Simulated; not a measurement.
# Mo2CO2 monolayer: phonon inputs changed, part 2 of 2

Aim: a phonon run on Mo2CO2 monolayer at the usual settings, then tests of other inputs against it.

DFT LDA, scalar-relativistic, plane waves, PAW.

So far, highest frequency on the path or at a solved wavevector (cm⁻¹): step 3 (phonons on a q mesh) 780.

## Step 4: Test: a smaller cell

The change under test: a smaller cell. A smaller cell should stiffen most modes. Against the base run the input also has a 2×2×1 q mesh, a 18×18×1 k mesh and a cap on SCF iterations.

The program solves this slab on a cell height of its own, 32.2 Å, in place of the one typed.

Input file input.yaml:

```yaml
crystal:
  lattice:
    - [2.8949923731, 0.0, 0.0]
    - [-1.4474961865, 2.5071369389, 0.0]
    - [0.0, 0.0, 30.97]
  atoms:
    - { symbol: C, position: [0.0, 0.0, 0.3067484663] }
    - { symbol: Mo, position: [0.3333333333, 0.6666666667, 0.3407459856] }
    - { symbol: Mo, position: [0.6666666667, 0.3333333333, 0.2727509469] }
    - { symbol: O, position: [0.6666666667, 0.3333333333, 0.3742147815] }
    - { symbol: O, position: [0.3333333333, 0.6666666667, 0.239282151] }
  periodic: [true, true, false]
kpoints:
  mp_grid: { grid: [18, 18, 1] }
hamiltonian:
  xc: lda
scf:
  occupations: { method: methfessel_paxton, width: 0.15 }
  max_iter: 90
output:
  eigenvalues: true
phonons:
  method: dfpt
  qmesh: [2, 2, 1]
  temperatures: { t_max: 1000, t_step: 50 }
  qpath:
    path:
      - [0.0, 0.0, 0.0]
      - [0.5, 0.0, 0.0]
      - [0.33333333, 0.33333333, 0.0]
      - [0.0, 0.0, 0.0]
    npoints: 10
```

Launch:

```console
dft run input.yaml --threads 8 --pin off --max-ram 14336MiB --backend cpu --events-out ev --progress --plain --runs-dir out
```

Numbers of over 12 decimals in the logs are rounded to 6 here.

The program printed:

```text
Warning: crystal.periodic: the lattice vector that does not repeat stood 0.000° off the slab's normal, 30.970 Å along it as the deck builds it. The run solves the slab on a vector along the normal, 32.158 Å long, with every atom where it was (on the deck's vector they left 26.79 Å outside them, and the widest stretch free of ions among them is 1.05 Å). A fractional position that the run reports is one of the run's ce [...]
Warning: crystal.symmetry: narrowed to the stabiliser of the run's FFT grids — unitary ops 12 → 6. A phonons.method: dfpt run fills in the rows of the dynamical matrix that it does not solve by its symmetry operations, which is exact only for operations that map its FFT grids onto themselves: filled in by any other, the frequencies could depend on the order in which like atoms are typed, or, by more than the grids' own error, on where the crystal sits among the grids' points. Excluded: 6 operations. The run can therefore solve more perturbations, solve them on more k-points, or both, and cost more. [rest of the remark cut]
crystal.periodic: the lattice vector that does not repeat stood 0.000° off the slab's normal, 30.970 Å along it as the deck builds it. The run solves the slab on a vector along the normal, 32.158 Å long, with every atom where it was (on the deck's vector they left 26.79 Å outside them, and the widest stretch free of ions among them is 1.05 Å). A fractional position that the run reports is one of the run's cell, which [...]
Engine: dft, aarch64-unknown-linux-gnu
Pseudopotentials: kind: paw
Pseudopotential: C, paw, valence charge 4, recommended cutoff 420 eV (normal), C.paw
Pseudopotential: Mo, paw, valence charge 14, recommended cutoff 420 eV (normal), Mo.paw
Pseudopotential: O, paw, valence charge 6, recommended cutoff 420 eV (normal), O.paw
Functional definition: SPW92
  exchange = slater_x
  correlation = pw_c
Crystal: 5 atoms, lattice volume = 233.405 Å³
Basis set: ecut = 420 eV, 4547 PW (Γ), exchange–correlation on 40×40×432 points (8 copies of the dense FFT grid, shifted against one another)
Bands: 27, of which v1, the nominal top of the filled ones, is band 22 counted from 1 (21 counted from 0)
Symmetry: 12 space group operations
k-points: 37 of 324 (irreducible under 6 space group operations, time reversal used)
Non-local potential: C, projectors of the file, l = 0: 2, l = 1: 2, l = 2: 1
Non-local potential: Mo, projectors of the file, l = 0: 3, l = 1: 2, l = 2: 2, l = 3: 1
Non-local potential: O, projectors of the file, l = 0: 2, l = 1: 2, l = 2: 1
PAW form: soft (Blöchl's): semilocal exchange-correlation on the pseudo side does not see the compensation charge
PAW frozen core: C, regenerated for the run's functional, and the local potential with it (the file was generated under x = pbe(κ = 0.804, μ = 0.219515), c = pbe(β = 0.066725))
PAW frozen core: Mo, regenerated for the run's functional, and the local potential with it (the file was generated under x = pbe(κ = 0.804, μ = 0.219515), c = pbe(β = 0.066725))
PAW frozen core: O, regenerated for the run's functional, and the local potential with it (the file was generated under x = pbe(κ = 0.804, μ = 0.219515), c = pbe(β = 0.066725))
PAW one-centre angular grid: C, 110 points (default); XC on 64 Gauss nodes
PAW one-centre angular grid: Mo, 590 points (default); XC on 64 Gauss nodes
PAW one-centre angular grid: O, 110 points (default); XC on 64 Gauss nodes
Initial density: superposition of atomic densities (neutral atoms: chi_scale 0, normalization atom), corrected by the library's trained network
Initial wavefunctions: pseudopotential atomic-orbital guess
Functional: x = slater, c = lda
SCF iter   1: F=—  HF=-11037.560936 eV  |F-HF|=—  |Δ(HF+E_count)|=         —  Δρ=5.68e-3  dr2=4.90e-2  ethr=1.77e-3  ⟨swp⟩=13.1  Hψ=8478  notcnv=0
preconditioner: auto → LDOS  [metal: Δε(μ)=0.096 eV  Ē_g=9.935 eV  σ=0.150 eV  W_gap=0.49  n_scr=20 (ndim 8)  ℏωp=12.9 eV  f_vac=0.784  D(μ)=1.22/eV (n_scr^D=8)  β→1.0]
SCF iter   2: F=—  HF=-11037.559671 eV  |F-HF|=—  |Δ(HF+E_count)|=   1.27e-3  S|Δr|=    0.00e0  Δρ=2.03e-3  dr2=9.76e-3  ethr=1.11e-4  ⟨swp⟩=3.6  Hψ=3189  notcnv=0  defer=7
SCF iter   3: F=—  HF=-11037.556656 eV  |F-HF|=—  |Δ(HF+E_count)|=   3.01e-3  S|Δr|=    0.00e0  Δρ=4.03e-4  dr2=4.17e-4  ethr=2.22e-5  ⟨swp⟩=3.6  Hψ=2585  notcnv=0  defer=7
SCF iter   4: F=—  HF=-11037.556581 eV  |F-HF|=—  |Δ(HF+E_count)|=   7.48e-5  S|Δr|=    0.00e0  Δρ=7.20e-5  dr2=1.15e-5  ethr=9.48e-7  ⟨swp⟩=3.7  Hψ=2518  notcnv=0  defer=7
SCF iter   5: F=—  HF=-11037.556584 eV  |F-HF|=—  |Δ(HF+E_count)|=   2.72e-6  S|Δr|=    0.00e0  Δρ=1.61e-5  dr2=5.24e-7  ethr=2.61e-8  ⟨swp⟩=3.2  Hψ=2443  notcnv=0  defer=7
SCF iter   6: F=—  HF=-11037.556753 eV  |F-HF|=—  |Δ(HF+E_count)|=   1.70e-4  S|Δr|=    0.00e0  Δρ=4.27e-6  dr2=6.91e-8  ethr=1.19e-9  ⟨swp⟩=4.1  Hψ=2912  notcnv=0  defer=7
SCF iter   7: F=—  HF=-11037.556753 eV  |F-HF|=—  |Δ(HF+E_count)|=   9.71e-8  S|Δr|=    0.00e0  Δρ=1.29e-6  dr2=2.74e-9  ethr=1.57e-10  ⟨swp⟩=3.7  Hψ=2386  notcnv=0  defer=5
SCF iter   8: F=—  HF=-11037.556754 eV  |F-HF|=—  |Δ(HF+E_count)|=   4.79e-8  S|Δr|=    0.00e0  Δρ=3.55e-7  dr2=2.35e-10  ethr=6.22e-12  ⟨swp⟩=4.0  Hψ=2683  notcnv=0  defer=4
SCF iter   9: F=—  HF=-11037.556754 eV  |F-HF|=—  |Δ(HF+E_count)|=   3.89e-9  S|Δr|=    0.00e0  Δρ=9.82e-8  dr2=1.44e-11  ethr=1.00e-12  ⟨swp⟩=3.6  Hψ=2023  notcnv=0  defer=4
SCF iter  10: F=-11037.556754 eV  HF=-11037.556754 eV  |F-HF|=2.51e-10  |Δ(HF+E_count)|=  2.67e-10  S|Δr|=    0.00e0  Δρ=3.12e-8  dr2=1.70e-12  ethr=1.00e-12  ⟨swp⟩=17.1  Hψ=9306  notcnv=0
SCF 1 converged in 10 iterations: F = -11037.556754 eV  dr2 = 1.70e-12
[...]
phonons: the bands overlap, so this run is a metal and interpolates without the dipole-dipole term. If the crystal is really an insulator or semiconductor, its LO-TO splitting is missing
NSCF: frozen V_eff on 37 k-points
NSCF: frozen V_eff on 91 k-points
DFPT response loops at q = (0, 0, 0) (fractional): preconditioner auto → none (partly filled bands, converged f_vac=0.782); β = 0.50; Broyden in place of MSR1
```

The job ended after 68 s (8 threads of Arm Neoverse V2, shared host; peak memory 1.5 GiB).

The run was cut off at the time limit after its SCF cycle had converged; no result of it is taken.

The program's message: “Warning: crystal.periodic: the lattice vector that does not repeat stood 0.000° off the slab's normal, 30.970 Å along it as the deck builds it. The run solves the slab on a vector along the normal, 32 …”

The fault put into the input: a cell 5 % too short on each side.

## Step 5: Test: Methfessel-Paxton smearing 0.05 eV

The change under test: Methfessel-Paxton smearing 0.05 eV. Smearing changes how the states near the Fermi level or the gap screen a displacement. Against the base run the input also has a 2×2×1 q mesh and a 18×18×1 k mesh.

input.yaml: that of step 4 with these lines changed.

```diff
@@ -2,5 +2,5 @@
   lattice:
-    - [2.8949923731, 0.0, 0.0]
-    - [-1.4474961865, 2.5071369389, 0.0]
-    - [0.0, 0.0, 30.97]
+    - [3.0473603928, 0.0, 0.0]
+    - [-1.5236801964, 2.6390915146, 0.0]
+    - [0.0, 0.0, 32.6]
   atoms:
@@ -17,4 +17,3 @@
 scf:
-  occupations: { method: methfessel_paxton, width: 0.15 }
-  max_iter: 90
+  occupations: { method: methfessel_paxton, width: 0.05 }
 output:
```

The program printed:

```text
Warning: crystal.symmetry: narrowed to the stabiliser of the run's FFT grids — unitary ops 12 → 6. A phonons.method: dfpt run fills in the rows of the dynamical matrix that it does not solve by its symmetry operations, which is exact only for operations that map its FFT grids onto themselves: filled in by any other, the frequencies could depend on the order in which like atoms are typed, or, by more than the grids' own error, on where the crystal sits among the grids' points. Excluded: 6 operations. The run can therefore solve more perturbations, solve them on more k-points, or both, and cost more. [rest of the remark cut]
Engine: dft, aarch64-unknown-linux-gnu
Pseudopotentials: kind: paw
Pseudopotential: C, paw, valence charge 4, recommended cutoff 420 eV (normal), C.paw
Pseudopotential: Mo, paw, valence charge 14, recommended cutoff 420 eV (normal), Mo.paw
Pseudopotential: O, paw, valence charge 6, recommended cutoff 420 eV (normal), O.paw
Functional definition: SPW92
  exchange = slater_x
  correlation = pw_c
Crystal: 5 atoms, lattice volume = 262.178 Å³
Basis set: ecut = 420 eV, 5089 PW (Γ), exchange–correlation on 48×48×450 points (8 copies of the dense FFT grid, shifted against one another)
Bands: 27, of which v1, the nominal top of the filled ones, is band 22 counted from 1 (21 counted from 0)
Symmetry: 12 space group operations
k-points: 37 of 324 (irreducible under 6 space group operations, time reversal used)
Non-local potential: C, projectors of the file, l = 0: 2, l = 1: 2, l = 2: 1
Non-local potential: Mo, projectors of the file, l = 0: 3, l = 1: 2, l = 2: 2, l = 3: 1
Non-local potential: O, projectors of the file, l = 0: 2, l = 1: 2, l = 2: 1
PAW form: soft (Blöchl's): semilocal exchange-correlation on the pseudo side does not see the compensation charge
PAW frozen core: C, regenerated for the run's functional, and the local potential with it (the file was generated under x = pbe(κ = 0.804, μ = 0.219515), c = pbe(β = 0.066725))
PAW frozen core: Mo, regenerated for the run's functional, and the local potential with it (the file was generated under x = pbe(κ = 0.804, μ = 0.219515), c = pbe(β = 0.066725))
PAW frozen core: O, regenerated for the run's functional, and the local potential with it (the file was generated under x = pbe(κ = 0.804, μ = 0.219515), c = pbe(β = 0.066725))
PAW one-centre angular grid: C, 110 points (default); XC on 64 Gauss nodes
PAW one-centre angular grid: Mo, 590 points (default); XC on 64 Gauss nodes
PAW one-centre angular grid: O, 110 points (default); XC on 64 Gauss nodes
Initial density: superposition of atomic densities (neutral atoms: chi_scale 0, normalization atom), corrected by the library's trained network
Initial wavefunctions: pseudopotential atomic-orbital guess
Functional: x = slater, c = lda
SCF iter   1: F=—  HF=-11038.931497 eV  |F-HF|=—  |Δ(HF+E_count)|=         —  Δρ=5.42e-3  dr2=4.73e-2  ethr=1.77e-3  ⟨swp⟩=15.1  Hψ=8478  notcnv=0
preconditioner: auto → LDOS  [insulator: Δε(μ)=0.046 eV  Ē_g=8.744 eV  σ=0.050 eV  W_gap=0.68  n_scr=20 (ndim 8)  ℏωp=12.1 eV  f_vac=0.782  D(μ)=1.35/eV (n_scr^D=10)  ε∞_Penn≈2.9  β→1.0]
SCF iter   2: F=—  HF=-11038.928204 eV  |F-HF|=—  |Δ(HF+E_count)|=   3.29e-3  S|Δr|=    0.00e0  Δρ=2.99e-3  dr2=2.25e-2  ethr=1.08e-4  ⟨swp⟩=3.5  Hψ=3203  notcnv=0  defer=21
SCF iter   3: F=—  HF=-11038.921303 eV  |F-HF|=—  |Δ(HF+E_count)|=   6.90e-3  S|Δr|=    0.00e0  Δρ=6.87e-4  dr2=1.83e-3  ethr=5.12e-5  ⟨swp⟩=3.6  Hψ=2521  notcnv=0  defer=21
SCF iter   4: F=—  HF=-11038.921020 eV  |F-HF|=—  |Δ(HF+E_count)|=   2.83e-4  S|Δr|=    0.00e0  Δρ=1.65e-4  dr2=1.69e-4  ethr=4.17e-6  ⟨swp⟩=3.4  Hψ=1936  notcnv=0  defer=21
SCF iter   5: F=—  HF=-11038.920998 eV  |F-HF|=—  |Δ(HF+E_count)|=   2.22e-5  S|Δr|=    0.00e0  Δρ=9.05e-5  dr2=2.16e-5  ethr=3.84e-7  ⟨swp⟩=3.4  Hψ=2115  notcnv=0  defer=21
SCF iter   6: F=—  HF=-11038.921000 eV  |F-HF|=—  |Δ(HF+E_count)|=   2.11e-6  S|Δr|=    0.00e0  Δρ=1.54e-5  dr2=2.61e-7  ethr=4.90e-8  ⟨swp⟩=3.8  Hψ=2093  notcnv=0  defer=21
SCF iter   7: F=—  HF=-11038.920995 eV  |F-HF|=—  |Δ(HF+E_count)|=   4.27e-6  S|Δr|=    0.00e0  Δρ=4.53e-6  dr2=2.46e-8  ethr=5.93e-10  ⟨swp⟩=3.9  Hψ=2690  notcnv=0  defer=21
SCF iter   8: F=—  HF=-11038.920995 eV  |F-HF|=—  |Δ(HF+E_count)|=   1.14e-7  S|Δr|=    0.00e0  Δρ=1.38e-6  dr2=1.58e-9  ethr=5.59e-11  ⟨swp⟩=3.4  Hψ=2204  notcnv=0  defer=21
SCF iter   9: F=—  HF=-11038.920996 eV  |F-HF|=—  |Δ(HF+E_count)|=   5.34e-8  S|Δr|=    0.00e0  Δρ=3.18e-7  dr2=2.23e-10  ethr=3.60e-12  ⟨swp⟩=3.1  Hψ=2256  notcnv=0  defer=21
SCF iter  10: F=—  HF=-11038.920996 eV  |F-HF|=—  |Δ(HF+E_count)|=  6.62e-10  S|Δr|=    0.00e0  Δρ=7.77e-8  dr2=1.15e-11  ethr=1.00e-12  ⟨swp⟩=3.9  Hψ=2345  notcnv=0  defer=21
SCF iter  11: F=-11038.920996 eV  HF=-11038.920996 eV  |F-HF|=1.16e-10  |Δ(HF+E_count)|=  1.24e-10  S|Δr|=    0.00e0  Δρ=1.44e-8  dr2=2.62e-13  ethr=1.00e-12  ⟨swp⟩=16.6  Hψ=8190  notcnv=0
SCF 1 converged in 11 iterations: F = -11038.920996 eV  dr2 = 2.62e-13
[...]
phonons: the bands overlap, so this run is a metal and interpolates without the dipole-dipole term. If the crystal is really an insulator or semiconductor, its LO-TO splitting is missing
NSCF: frozen V_eff on 37 k-points
NSCF: frozen V_eff on 91 k-points
DFPT response loops at q = (0, 0, 0) (fractional): preconditioner auto → none (partly filled bands, converged f_vac=0.779); β = 0.50; Broyden in place of MSR1
```

Run time: 68 s. Hardware: 8 threads; peak memory 1.7 GiB.

The run was cut off at the time limit after its SCF cycle had converged; no result of it is taken.

The program's message: “Warning: render”

## Step 6: Test: response accuracy low

The change under test: response accuracy low. The key sets when the response loops end. Against the base run the input also has a 2×2×1 q mesh and a 18×18×1 k mesh.

input.yaml: that of step 5 with these lines changed.

```diff
@@ -17,3 +17,3 @@
 scf:
-  occupations: { method: methfessel_paxton, width: 0.05 }
+  occupations: { method: methfessel_paxton, width: 0.15 }
 output:
@@ -31 +31,2 @@
     npoints: 10
+  response_accuracy: low
```

The program printed:

```text
Warning: crystal.symmetry: narrowed to the stabiliser of the run's FFT grids — unitary ops 12 → 6. A phonons.method: dfpt run fills in the rows of the dynamical matrix that it does not solve by its symmetry operations, which is exact only for operations that map its FFT grids onto themselves: filled in by any other, the frequencies could depend on the order in which like atoms are typed, or, by more than the grids' own error, on where the crystal sits among the grids' points. Excluded: 6 operations. The run can therefore solve more perturbations, solve them on more k-points, or both, and cost more. [rest of the remark cut]
Engine: dft, aarch64-unknown-linux-gnu
Pseudopotentials: kind: paw
Pseudopotential: C, paw, valence charge 4, recommended cutoff 420 eV (normal), C.paw
Pseudopotential: Mo, paw, valence charge 14, recommended cutoff 420 eV (normal), Mo.paw
Pseudopotential: O, paw, valence charge 6, recommended cutoff 420 eV (normal), O.paw
Functional definition: SPW92
  exchange = slater_x
  correlation = pw_c
Crystal: 5 atoms, lattice volume = 262.178 Å³
Basis set: ecut = 420 eV, 5089 PW (Γ), exchange–correlation on 48×48×450 points (8 copies of the dense FFT grid, shifted against one another)
Bands: 27, of which v1, the nominal top of the filled ones, is band 22 counted from 1 (21 counted from 0)
Symmetry: 12 space group operations
k-points: 37 of 324 (irreducible under 6 space group operations, time reversal used)
Non-local potential: C, projectors of the file, l = 0: 2, l = 1: 2, l = 2: 1
Non-local potential: Mo, projectors of the file, l = 0: 3, l = 1: 2, l = 2: 2, l = 3: 1
Non-local potential: O, projectors of the file, l = 0: 2, l = 1: 2, l = 2: 1
PAW form: soft (Blöchl's): semilocal exchange-correlation on the pseudo side does not see the compensation charge
PAW frozen core: C, regenerated for the run's functional, and the local potential with it (the file was generated under x = pbe(κ = 0.804, μ = 0.219515), c = pbe(β = 0.066725))
PAW frozen core: Mo, regenerated for the run's functional, and the local potential with it (the file was generated under x = pbe(κ = 0.804, μ = 0.219515), c = pbe(β = 0.066725))
PAW frozen core: O, regenerated for the run's functional, and the local potential with it (the file was generated under x = pbe(κ = 0.804, μ = 0.219515), c = pbe(β = 0.066725))
PAW one-centre angular grid: C, 110 points (default); XC on 64 Gauss nodes
PAW one-centre angular grid: Mo, 590 points (default); XC on 64 Gauss nodes
PAW one-centre angular grid: O, 110 points (default); XC on 64 Gauss nodes
Initial density: superposition of atomic densities (neutral atoms: chi_scale 0, normalization atom), corrected by the library's trained network
Initial wavefunctions: pseudopotential atomic-orbital guess
Functional: x = slater, c = lda
SCF iter   1: F=—  HF=-11038.930180 eV  |F-HF|=—  |Δ(HF+E_count)|=         —  Δρ=5.47e-3  dr2=4.79e-2  ethr=1.77e-3  ⟨swp⟩=13.4  Hψ=8054  notcnv=0
preconditioner: auto → LDOS  [metal: Δε(μ)=0.046 eV  Ē_g=8.744 eV  σ=0.150 eV  W_gap=0.26  n_scr=20 (ndim 8)  ℏωp=12.1 eV  f_vac=0.782  D(μ)=1.35/eV (n_scr^D=10)  β→1.0]
SCF iter   2: F=—  HF=-11038.926171 eV  |F-HF|=—  |Δ(HF+E_count)|=   4.01e-3  S|Δr|=    0.00e0  Δρ=2.96e-3  dr2=2.06e-2  ethr=1.09e-4  ⟨swp⟩=3.5  Hψ=3108  notcnv=0
SCF iter   3: F=—  HF=-11038.919583 eV  |F-HF|=—  |Δ(HF+E_count)|=   6.59e-3  S|Δr|=    0.00e0  Δρ=5.64e-4  dr2=1.22e-3  ethr=4.69e-5  ⟨swp⟩=3.5  Hψ=2385  notcnv=0
SCF iter   4: F=—  HF=-11038.919448 eV  |F-HF|=—  |Δ(HF+E_count)|=   1.35e-4  S|Δr|=    0.00e0  Δρ=1.43e-4  dr2=9.92e-5  ethr=2.77e-6  ⟨swp⟩=3.1  Hψ=1957  notcnv=0
SCF iter   5: F=—  HF=-11038.919450 eV  |F-HF|=—  |Δ(HF+E_count)|=   1.82e-6  S|Δr|=    0.00e0  Δρ=4.63e-5  dr2=4.51e-6  ethr=2.25e-7  ⟨swp⟩=3.2  Hψ=2083  notcnv=0
SCF iter   6: F=—  HF=-11038.919452 eV  |F-HF|=—  |Δ(HF+E_count)|=   2.87e-6  S|Δr|=    0.00e0  Δρ=1.40e-5  dr2=4.53e-7  ethr=1.02e-8  ⟨swp⟩=3.7  Hψ=2434  notcnv=0
SCF iter   7: F=—  HF=-11038.919441 eV  |F-HF|=—  |Δ(HF+E_count)|=   1.15e-5  S|Δr|=    0.00e0  Δρ=3.82e-6  dr2=5.39e-8  ethr=1.03e-9  ⟨swp⟩=3.7  Hψ=2266  notcnv=0
SCF iter   8: F=—  HF=-11038.919441 eV  |F-HF|=—  |Δ(HF+E_count)|=   1.05e-7  S|Δr|=    0.00e0  Δρ=1.22e-6  dr2=3.00e-9  ethr=1.22e-10  ⟨swp⟩=3.6  Hψ=2061  notcnv=0
SCF iter   9: F=—  HF=-11038.919441 eV  |F-HF|=—  |Δ(HF+E_count)|=   3.65e-8  S|Δr|=    0.00e0  Δρ=1.44e-7  dr2=5.41e-11  ethr=6.83e-12  ⟨swp⟩=3.6  Hψ=2404  notcnv=0
SCF iter  10: F=-11038.919441 eV  HF=-11038.919441 eV  |F-HF|=7.64e-11  |Δ(HF+E_count)|=  6.48e-10  S|Δr|=    0.00e0  Δρ=3.42e-8  dr2=2.23e-12  ethr=1.00e-12  ⟨swp⟩=16.4  Hψ=9494  notcnv=0
SCF 1 converged in 10 iterations: F = -11038.919441 eV  dr2 = 2.23e-12
[...]
phonons: the bands overlap, so this run is a metal and interpolates without the dipole-dipole term. If the crystal is really an insulator or semiconductor, its LO-TO splitting is missing
NSCF: frozen V_eff on 37 k-points
NSCF: frozen V_eff on 91 k-points
DFPT response loops at q = (0, 0, 0) (fractional): preconditioner auto → none (partly filled bands, converged f_vac=0.779); β = 0.50; Broyden in place of MSR1
```

It took 68 s on 8 threads; peak memory 1.7 GiB.

The run was cut off at the time limit after its SCF cycle had converged; no result of it is taken.

The program's message: “Warning: render”

## Step 7: Summary of results

```
highest optical mode at the zone centre (no LO-TO term), base : 772 cm⁻¹
lowest optical zone-centre mode, base                         : 153 cm⁻¹
```

What this shows: With a smaller cell the run was stopped at its time limit after 68 s, which says nothing on the setting. With Methfessel-Paxton smearing 0.05 eV the run was stopped at its time limit after 68 s, which says nothing on the setting. With response accuracy low the run was stopped at its time limit after 68 s, which says nothing on the setting. The base run itself has imaginary modes: it ran to its end, but the structure is not a minimum. With no gap, or one that is small against the smearing, the frequencies hang on the k mesh and the smearing, most of all near Kohn anomalies. In a sheet or slab the interpolated bending branch near Γ is rough, since the rotational sum rule isn't imposed. The starting cell was built on a prototype and not taken from a measurement. These are harmonic frequencies at zero temperature: anharmonic shifts, linewidths and thermal expansion are left out.

[Logs are printed without paths, hosts, clocks, repeated set-up lines and the standing remarks that a program may print on its own settings, such as how far it seeks lower states.]

[Hosts, paths, dates, database ids (printed as entryN), source tags and the programs' standing remarks are cut or masked in the printed files.]
